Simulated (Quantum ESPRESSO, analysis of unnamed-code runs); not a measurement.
# Calculated records

## AlP (F-43m):Be_Al (−1), modes by finite differences (Quantum ESPRESSO)

The cell holds 64 atoms: 31 Al, 32 P and 1 Be. Its edges and angles: a = 11.011 Å, b = 11.011 Å, c = 11.011 Å, α = 90.0°, β = 90.0°, γ = 90.0°. It derives from AlP. Nearest the centre at fractional (0.500, 0.500, 0.500): Be57 at 0.00 Å, P46 at 2.24 Å, P53 at 2.24 Å, P31 at 2.24 Å, P8 at 2.24 Å, Al59 at 3.83 Å, Al60 at 3.83 Å, Al42 at 3.83 Å. The cell carries charge −1.

| Property | Result |
| --- | --- |
| method | Quantum ESPRESSO plane-wave DFT, PBE, GBRV 1.5 PBE potentials; relaxation of all atoms of a defect supercell at fixed charge in a uniform background (and 2 further levels or steps) |
| program | Quantum ESPRESSO 7.5 and analysis of the unnamed code runs 0.2.0 |
| settings of one run | cutoff 612.256 eV, 137 bands, valence P: 5.0, Al: 3.0, Be: 4.0 e, potential kinds P: us, Al: us, Be: us |
| cost | 31 runs, 35 min in all on 4 MPI ranks of Arm Neoverse V2, shared host (the runs of this entry) |
| notes | The cell carries charge −1 in a uniform background. The program’s warnings: negative rho. Limits: harmonic modes at zero temperature, one cell at the zone centre, and PBE’s own bond lengths, which move frequencies by a few per cent; hydrogen in a bridge or a short hydrogen bond is strongly anharmonic, and modes on the outer displaced atoms depend on the cut. |
| atoms displaced | 5 |
| highest modes | 480 (3 modes), 324 (5 modes), 308, 306 (3 modes) cm⁻¹ |
| highest mode lies on | Be57, share 0.84 |

The highest mode lies at 480 cm⁻¹, with a share of 0.84 on Be57. In the relaxed cell the nearest neighbours of Be57 are P53 at 2.24 Å, P8 at 2.24 Å and P46 at 2.24 Å.

[Hosts, paths, dates, database ids (printed as entryN), source tags and the programs' standing remarks are cut or masked in the printed files.]
